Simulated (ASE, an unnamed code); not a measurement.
# Settings and their price: Cu(111)/C(111) interface (72 atoms)

The cell holds 72 atoms: 18 Cu and 54 C. Its edges and angles: a = 6.718 Å, b = 7.618 Å, c = 10.557 Å, α = 90.0°, β = 90.0°, γ = 100.9°. It derives from Cu and C. Fcc Cu(111), 2 repeat layers, 9 surface cells, strained -0.66 and -0.66 %; diamond-structure C(111), 3 layers, 9 cells, +0.67 and +0.67 %; outer planes 2.18 Å apart and 1.67 Å at the second interface of the periodic stack; not relaxed, displaced by a Gaussian of 0.02 Å. Regions: Cu, 18 atoms (18 Cu); C, 54 atoms (54 C).

Geometry: as built.

Reference run: Kohn-Sham DFT, PBE, PAW (set soft_2), plane waves (unnamed code), cutoff 420 eV, k-mesh 2×2×1, gaussian smearing of 0.025 eV.

- r.m.s. force component: 1.102 eV/Å
- pressure: 1.528 GPa
- spacing of highest filled and lowest empty level: 0.0041 eV
- SCF cycles: 15
- time: 14 s on 8 threads of Intel Xeon Platinum 8488C (Sapphire Rapids), shared host

Q: Estimate how much each variant changes the results, and its time and memory.
- accuracy high
- functional LDA
- cutoff 250 eV
- Γ point alone
- cutoff 200 eV
- dispersion D3(BJ)+ATM
- support functions high
- support functions low
- hamiltonian.pseudopotentials.kind = "paw" and hamiltonian.pseudopotentials.source = "jth"

Differences are against the plane-wave reference (Kohn-Sham DFT, PBE, PAW (set soft_2), plane waves), whose r.m.s. force component is 1.10 eV/Å. Energies are set beside the reference only for runs with its functional, potentials and electron count. The program adds a Pulay correction for the finite basis to its stress, so pressure follows the cutoff otherwise than in a code without one. Times are for 8 threads of Intel Xeon Platinum 8488C (Sapphire Rapids), shared host. The reference's time includes the DOS and grids, which some other runs skip.

| run | Δ force, r.m.s. (meV/Å) | share of r.m.s. force (%) | Δ energy (meV/atom) | Δ pressure (GPa) | cycles | time | host memory (GiB) |
| --- | --- | --- | --- | --- | --- | --- | --- |
| reference | - | - | - | - | 15 | 14 s | 3.5 |
| accuracy high | 0.013 | 0.0012 | 0 | -1.0e-4 | 18 | 14 s | 3.6 |
| functional LDA | 42.9 | 3.89 | - | -14.3 | 15 | 11 s | 3.5 |
| cutoff 250 eV | 182 | 16.5 | 926 | 7.53 | 11 | 5.2 s | 2.0 |
| Γ point alone | 103 | 9.37 | 19.4 | -0.0356 | 13 | 2.9 s | 0.99 |
| cutoff 200 eV | 539 | 48.9 | 4901 | 13.9 | 11 | 4.8 s | 1.6 |
| dispersion D3(BJ)+ATM | 6.60 | 0.599 | - | -4.93 | 15 | 12 s | 3.6 |
| support functions high | 0.927 | 0.0841 | -3.88 | -0.0494 | 20 | 2.1 min | 3.5 |
| support functions low | 1.56 | 0.142 | -3.93 | -0.0335 | 14 | 41 s | 1.7 |
| hamiltonian.pseudopotentials.kind = "paw" and hamiltonian.pseudopotentials.source = "jth" | 5.31 | 0.482 | - | -0.341 | 16 | 57 s | 12 |

Among the changes of functional, dispersion, potentials or spin set against this reference that can be judged, functional LDA moves the forces most, by 43 meV/Å r.m.s. (3.9 %). Left aside, for changing more than the model or being in doubt: hamiltonian.pseudopotentials.kind = "paw" and hamiltonian.pseudopotentials.source = "jth" (5.3 meV/Å). Among numerical settings the force difference runs from 0.013 meV/Å (accuracy high) to 539 meV/Å (cutoff 200 eV). At 72 atoms the fastest of the runs at a preset level, support functions low, takes roughly 3.0 times the time of plane waves (whose run also made extra analyses, so the like-for-like ratio is larger), in 14 SCF cycles against 15. Differences between support functions and plane waves include what basis error the plane-wave run still has. 

[Hosts, paths, dates, database ids (printed as entryN), source tags and the programs' standing remarks are cut or masked in the printed files.]
